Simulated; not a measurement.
**How much does vacancy in Cu(100), 2x2 scatter?**

Wanted: the reflection from a plane of defects, vacancy in Cu(100), 2x2, and the resistivity it implies.

Method: plane-wave DFT, PBE, PAW files; ballistic transport by layer matching (Landauer), zero bias; PAW set soft_1, in the first sound run; inputs show where later runs differ.

This is a report of a sequence of runs, with most program output left out.

**1. Starting point**

The cell holds 55 atoms: 55 Cu. Its edges and angles: a = 5.112 Å, b = 5.112 Å, c = 25.305 Å, α = 90.0°, β = 90.0°, γ = 90.0°. It derives from Cu. Regions: lead, 32 atoms (32 Cu); scattering region, 23 atoms (23 Cu). The structure is stacked along c, and the current runs across the ab planes.

**2. Transmission at ideal sites**

The defect sits in one plane of the supercell, all atoms on ideal sites; the layers about the cell's end are the lead. The mesh across the current, 10×10, is finer than the density's, because channels open and close sharply across the zone. Energies from -0.1 to 0.1 eV in steps of 0.05 eV are too few for the program's thermal sum, so it prints no conductance; for a metal the transmission near the Fermi level serves, at a fraction of the cost.

File input.yaml:

```yaml
crystal:
  lattice:
    - [5.1123254594, 0.0, 0.0]
    - [0.0, 5.1123254594, 0.0]
    - [0.0, 0.0, 25.30472]
  atoms:
    - { symbol: Cu, position: [0.0, 0.0, 0.0357142857] }
    - { symbol: Cu, position: [0.0, 0.5, 0.0357142857] }
    - { symbol: Cu, position: [0.5, 0.0, 0.0357142857] }
    - { symbol: Cu, position: [0.5, 0.5, 0.0357142857] }
    - { symbol: Cu, position: [0.25, 0.25, 0.1071428571] }
    - { symbol: Cu, position: [0.25, 0.75, 0.1071428571] }
    - { symbol: Cu, position: [0.75, 0.25, 0.1071428571] }
    - { symbol: Cu, position: [0.75, 0.75, 0.1071428571] }
[... 43 atom lines left out ...]
    - { symbol: Cu, position: [0.25, 0.25, 0.9642857143] }
    - { symbol: Cu, position: [0.25, 0.75, 0.9642857143] }
    - { symbol: Cu, position: [0.75, 0.25, 0.9642857143] }
    - { symbol: Cu, position: [0.75, 0.75, 0.9642857143] }
kpoints:
  mp_grid: { grid: [4, 4, 1] }
hamiltonian:
  xc: pbe
  pseudopotentials: { kind: paw, paw: { folder: soft_1 } }
scf:
  occupations: { method: fermi_dirac, width: 0.1 }
output:
  transmission: { leads: [[0, 4]], kmesh: [10, 10], e_range: [-0.1, 0.1], de: 0.05 }
  write_potential: true
  write_density: true
  volumetric_format: npy
  elf: true
```

On the command line:

```bash
> dft run input.yaml --threads 4 --pin off --max-ram 15360MiB --backend cpu --events-out ev --progress --plain --runs-dir out
```

It took 5.6 min on 4 threads of Arm Neoverse V1, shared host; peak memory 7.2 GiB; 21 min of CPU time.

This run has no spin polarisation although its electron count is odd.

Numbers from this step:

```yaml
free_energy: -364383.8884 eV
energy_at_zero_smearing: -364383.5577 eV
fermi_energy: 16.02 eV
cell_area: 26.14 Å²
transmission_per_spin_nearest_the_fermi_level: 3.207
open_channels_per_spin_nearest_the_fermi_level: 3.65
step_of_the_lead_s_potential: 4 meV
```

Per spin. The transmission, zone mean by energy, zero at the Fermi level:

```
energy (eV)  transmission, zone mean
    -0.1000                     3.17
    -0.0500                     3.18
     0.0000                     3.21
     0.0500                     3.25
     0.1000                     3.28
```

Per spin. Open channels, zone mean, lead against energy, zero at the Fermi level:

```
energy (eV)  open channels, zone mean, lead
    -0.1000                            3.57
    -0.0500                            3.57
     0.0000                            3.65
     0.0500                            3.65
     0.1000                            3.65
```

Transmission over k1 and k2. At 0.0000 eV from the Fermi level.

Ten even steps from '_' (0.96) to '@' (3.76):
```
@@@@@@@@@@--@@@@@@@@
@@@@@@@@%%##%%@@@@@@
@@@@@@%%**..**%%@@@@
@@@@%%****--****%%@@
----##..--__--..##--
@@@@%%****--****%%@@
@@@@@@%%**..**%%@@@@
@@@@@@@@%%##%%@@@@@@
@@@@@@@@@@--@@@@@@@@
@@@@@@@@@@--@@@@@@@@
```
Columns: k1 (b1) from -0.5 to 0.4; rows upwards: k2 (b2) from -0.5 to 0.4.

Open channels over k1 and k2. At 0.0000 eV from the Fermi level.

Ten even steps from '_' (1.00) to '@' (4.00):
```
@@@@@@@@@@@@@@@@@@@@
@@@@@@@@@@@@@@@@@@@@
@@@@@@@@**--**@@@@@@
@@@@@@****--****@@@@
--@@@@----__----@@@@
@@@@@@****--****@@@@
@@@@@@@@**--**@@@@@@
@@@@@@@@@@@@@@@@@@@@
@@@@@@@@@@@@@@@@@@@@
@@@@@@@@@@--@@@@@@@@
```
Columns: k1 (b1) from -0.5 to 0.4; rows upwards: k2 (b2) from -0.5 to 0.4.

Electrostatic potential energy in the ca plane at fractional y = 0.000, with atoms of Cu within 0.2 Å of it. With pseudopotentials it is smooth inside the atoms' cores, unlike the true potential.

Ten even steps from '0' (-56 eV) to '9' (19 eV), each cell a mean:
```
03899998410389999841038999984104899998400489
57999999754799999975579999997557999999755799
89999999988999999998899999999889999999988999
99999999999999999999999999999999999999999999
78999999877899999987789999998778999999877899
25899998522589999852258999995225899998522589
02799998300379999830028999983003799998300379
03899998410389999841038999984104899998400489
57999999754799999975579999997557999999755799
89999999988999999998899999999889999999988999
99999999999999999999999999999999999999999999
78999999877899999987789999998778999999877899
25899998522589999852258999995225899998522589
02799998300379999830028999983003799998300379
```
Columns run along c (16.0 Å, from fractional 0.18 to 0.82 of the cell; values clipped at the 3rd and 97th percentile), rows up along a (5.1 Å). Atoms in or near the plane, at fractional coordinates: Cu at (0.32, 0.00), Cu at (0.32, 0.50), Cu at (0.46, 0.00), Cu at (0.46, 0.50), Cu at (0.61, 0.00), Cu at (0.61, 0.50), Cu at (0.75, 0.00), Cu at (0.75, 0.50).

ELF in the ca plane at fractional y = 0.000, with atoms of Cu within 0.2 Å of it. It is the smooth field of the valence electrons, not physical close to the nuclei.

Values, 8 rows by 16 columns, each cell a mean:
```
0.22 0.23 0.21 0.26 0.18 0.24 0.18 0.25 0.22 0.24 0.23 0.20 0.24 0.20 0.26 0.19
0.22 0.25 0.26 0.20 0.25 0.24 0.24 0.20 0.27 0.26 0.22 0.23 0.24 0.26 0.19 0.26
0.19 0.25 0.25 0.17 0.23 0.24 0.22 0.17 0.26 0.26 0.19 0.20 0.25 0.24 0.17 0.24
0.29 0.22 0.20 0.38 0.18 0.24 0.18 0.37 0.21 0.22 0.31 0.24 0.23 0.19 0.39 0.18
0.22 0.23 0.21 0.26 0.18 0.25 0.18 0.26 0.18 0.19 0.23 0.20 0.24 0.20 0.26 0.19
0.22 0.25 0.26 0.20 0.25 0.24 0.25 0.20 0.20 0.19 0.20 0.23 0.25 0.26 0.19 0.26
0.19 0.25 0.25 0.17 0.23 0.24 0.23 0.17 0.20 0.19 0.18 0.20 0.25 0.24 0.17 0.24
0.29 0.22 0.20 0.38 0.18 0.24 0.18 0.38 0.19 0.20 0.31 0.24 0.23 0.19 0.39 0.18
```
Columns run along c (16.0 Å, from fractional 0.18 to 0.82 of the cell), rows up along a (5.1 Å). Atoms in or near the plane, at fractional coordinates: Cu at (0.32, 0.00), Cu at (0.32, 0.50), Cu at (0.46, 0.00), Cu at (0.46, 0.50), Cu at (0.61, 0.00), Cu at (0.61, 0.50), Cu at (0.75, 0.00), Cu at (0.75, 0.50).

Valence density in the ca plane at fractional y = 0.000, with atoms of Cu within 0.2 Å of it. It is the smooth field of the valence electrons, not physical close to the nuclei.

Ten steps, logarithmic in the rise over the least value, from '0' (0 e/Å³) to '9' (50 e/Å³), each cell a mean:
```
85100001488410000148851000014885100001488510
42000000134200000024420000002442000000244200
10000000011000000001100000000110000000011000
00000000000000000000000000000000000000000000
21000000122100000012210000001221000000122100
63100000366310000036630000003663100000366310
96100001599510000159961000015996100001599610
85100001488410000148851000014885100001488510
42000000134200000024420000002442000000244200
10000000011000000001100000000110000000011000
00000000000000000000000000000000000000000000
21000000122100000012210000001221000000122100
63100000366310000036630000003663100000366310
96100001599510000159961000015996100001599610
```
Columns run along c (16.0 Å, from fractional 0.18 to 0.82 of the cell), rows up along a (5.1 Å). Atoms in or near the plane, at fractional coordinates: Cu at (0.32, 0.00), Cu at (0.32, 0.50), Cu at (0.46, 0.00), Cu at (0.46, 0.50), Cu at (0.61, 0.00), Cu at (0.61, 0.50), Cu at (0.75, 0.00), Cu at (0.75, 0.50).

Over the solved energies the transmission per spin lies between 3.17 and 3.28, out of 3.62 channels of the lead on average (up to 3.65).

**3. Resistance at ideal sites**

This step: plane-wave DFT, PBE, PAW files; ballistic transport by layer matching (Landauer), zero bias; area resistance of the defect plane and resistivity an atomic per cent; PAW set soft_1.

Numbers from this step:

```
area resistance                                                                                 : 0.1193 fΩ m²
T over the leads' mean channel count                                                            : 0.8864
resistivity per at.% scaled from this dense plane, with the factor 3/4 for isotropic scattering : 1.980 µΩ cm
```

Averaged over the energies near the Fermi level, 88.6 % of the channels pass, which makes 0.119 fΩ m².

By hand, with T and the leads' channels N averaged over the energies near the Fermi level: RA = A (h/2e²)(1/T − 1/N) = 26.14×10⁻²⁰ m² × 12 906 Ω × (1/3.212 − 1/3.623) = 0.119 fΩ m². Per atomic per cent: RA × A / V_atom × 0.01 × 3/4 = 1.98 µΩ cm, with the host's V_atom = 11.81 Å³.

**4. Relaxing the neighbours**

The neighbours of the defect are let go while the lead's layers stay on their sites, since a lead must repeat to 0.01 Å.

This step: plane-wave DFT, PBE, PAW files; relaxation with the lead's layers held; PAW set soft_1.

Edit input.yaml of step 2 so:

```diff
@@ -68,7 +68,6 @@
   occupations: { method: fermi_dirac, width: 0.1 }
-output:
-  transmission: { leads: [[0, 4]], kmesh: [10, 10], e_range: [-0.1, 0.1], de: 0.05 }
-  write_potential: true
-  write_density: true
-  volumetric_format: npy
-  elf: true
+relax:
+  f_tol: 0.03
+  max_steps: 40
+  constraints:
+    - { sites: [0, 1, 2, 3, 4, 5, 6, 7, 8, 9, 10, 11, 12, 13, 14, 15, 39, 40, 41, 42, 43, 44, 45, 46, 47, 48, 49, 50, 51, 52, 53, 54] }
```

It took 7.3 min on 4 threads; peak memory 6.6 GiB.

The steps of the relaxation:

```
step  energy less that of the first step (eV)  largest force component (eV/Å)
   1                                   0.0000                          0.1437
   2                                  -0.0210                          0.0936
   3                                  -0.0366                          0.0042
```

The atoms that moved most (Å):

| atom | dx | dy | dz | length |
| --- | --- | --- | --- | --- |
| Cu28 | -0.012 | -0.012 | 0.049 | 0.052 |
| Cu26 | 0.012 | -0.012 | 0.049 | 0.052 |
| Cu27 | -0.012 | 0.012 | 0.049 | 0.052 |
| Cu25 | 0.012 | 0.012 | 0.049 | 0.052 |
| Cu22 | 0.000 | 0.000 | 0.040 | 0.040 |
| Cu23 | 0.000 | 0.000 | 0.040 | 0.040 |
| Cu21 | 0.000 | 0.000 | 0.039 | 0.039 |
| Cu35 | -0.012 | -0.012 | -0.032 | 0.036 |

This step gave:

- free energy: -364383.9250 eV
- energy at zero smearing: -364383.5936 eV

The largest force component on a free atom ends at 0.0042 eV/Å, under the tolerance of 0.03, after 3 steps.

**5. Transmission after relaxation, relaxed yes**

The transmission is solved again on the relaxed atoms.

This step: plane-wave DFT, PBE, PAW files; ballistic transport by layer matching (Landauer), zero bias; PAW set soft_1.

File input.yaml:

```yaml
crystal:
  lattice:
    - [5.1123254594, 0.0, 0.0]
    - [0.0, 5.1123254594, 0.0]
    - [0.0, 0.0, 25.30472]
  atoms:
    - { symbol: Cu, position: [0.0, 0.0, 0.0357142857] }
    - { symbol: Cu, position: [0.0, 0.5, 0.0357142857] }
    - { symbol: Cu, position: [0.5, 0.0, 0.0357142857] }
    - { symbol: Cu, position: [0.5, 0.5, 0.0357142857] }
    - { symbol: Cu, position: [0.25, 0.25, 0.1071428571] }
    - { symbol: Cu, position: [0.25, 0.75, 0.1071428571] }
    - { symbol: Cu, position: [0.75, 0.25, 0.1071428571] }
    - { symbol: Cu, position: [0.75, 0.75, 0.1071428571] }
[... 43 atom lines left out ...]
    - { symbol: Cu, position: [0.25, 0.25, 0.9642857143] }
    - { symbol: Cu, position: [0.25, 0.75, 0.9642857143] }
    - { symbol: Cu, position: [0.75, 0.25, 0.9642857143] }
    - { symbol: Cu, position: [0.75, 0.75, 0.9642857143] }
kpoints:
  mp_grid: { grid: [4, 4, 1] }
hamiltonian:
  xc: pbe
  pseudopotentials: { kind: paw, paw: { folder: soft_1 } }
scf:
  occupations: { method: fermi_dirac, width: 0.1 }
output:
  transmission: { leads: [[0, 4]], kmesh: [8, 8], e_range: [-0.05, 0.05], de: 0.05 }
  write_potential: true
  write_density: true
  volumetric_format: npy
```

The job ended after 5.9 min (4 threads; peak memory 6.6 GiB; 23 min of CPU time).

Numbers from this step:

- free energy: -364383.9249 eV
- energy at zero smearing: -364383.5935 eV
- transmission per spin nearest the Fermi level: 3.267
- open channels per spin nearest the Fermi level: 3.703
- step of the lead's potential: 4.1 meV

Per spin. Table of transmission, zone mean by energy, zero at the Fermi level:

```csv
energy (eV),"transmission, zone mean"
-0.0500,3.23
0.0000,3.27
0.0500,3.30
```

Transmission over k1 and k2. At 0.0000 eV from the Fermi level.

Values, 8 rows by 8 columns:
```
3.76 3.75 3.73 3.65 2.36 3.65 3.73 3.75
3.73 3.73 3.68 3.35 3.12 3.35 3.68 3.73
3.68 3.65 3.35 2.77 1.82 2.77 3.35 3.65
1.94 2.36 3.12 1.82 0.94 1.82 3.12 2.36
3.68 3.65 3.35 2.77 1.82 2.77 3.35 3.65
3.73 3.73 3.68 3.35 3.12 3.35 3.68 3.73
3.76 3.75 3.73 3.65 2.36 3.65 3.73 3.75
3.77 3.76 3.73 3.68 1.94 3.68 3.73 3.76
```
Columns: k1 (b1) from -0.5 to 0.375; rows upwards: k2 (b2) from -0.5 to 0.375.

Over the solved energies the transmission per spin lies between 3.23 and 3.30, out of 3.66 channels of the lead on average (up to 3.70).

**6. Resistance after relaxation**

This step: plane-wave DFT, PBE, PAW files; ballistic transport by layer matching (Landauer), zero bias; area resistance of the defect plane and resistivity an atomic per cent; PAW set soft_1.

This step gave:

* area resistance: 0.1119 fΩ m²
* T over the leads' mean channel count: 0.8917
* resistivity per at.% scaled from this dense plane, with the factor 3/4 for isotropic scattering: 1.857 µΩ cm

Averaged over the energies near the Fermi level, 89.2 % of the channels pass, which makes 0.112 fΩ m², against 0.119 on ideal sites.

**7. Outcome**

* share of channels that pass, rigid: 0.886
* area resistance, rigid: 0.119 fΩ m²
* resistivity per at.% from the area resistance, times 3/4, rigid: 1.98 µΩ cm
* share of channels that pass, relaxed: 0.892
* area resistance, relaxed: 0.112 fΩ m²
* resistivity per at.% from the area resistance, times 3/4, relaxed: 1.86 µΩ cm

What this shows: The plane of defects adds 0.11 fΩ m². Scaled to one atomic per cent that is 2.5 µΩ cm as it stands and 1.9 with the factor 3/4 for isotropic scattering on a spherical Fermi surface. These are rough estimates of the dilute value, not bounds. One vacancy in each 2x2 cell reflects 11 % of the lead's channels. The relaxed cell differs by -6.2 % in resistance; between the two runs the lead's own channel count goes from 3.62 to 3.66, so sampling may have a part in it. The defects form a dense periodic sheet that scatters coherently, unlike a dilute random alloy. T and N are means over the solved energies nearest the Fermi level.

[Logs are printed without paths, hosts, clocks, repeated set-up lines and the standing remarks that a program may print on its own settings, such as how far it seeks lower states.]

[Hosts, paths, dates, database ids (printed as entryN), source tags and the programs' standing remarks are cut or masked in the printed files.]
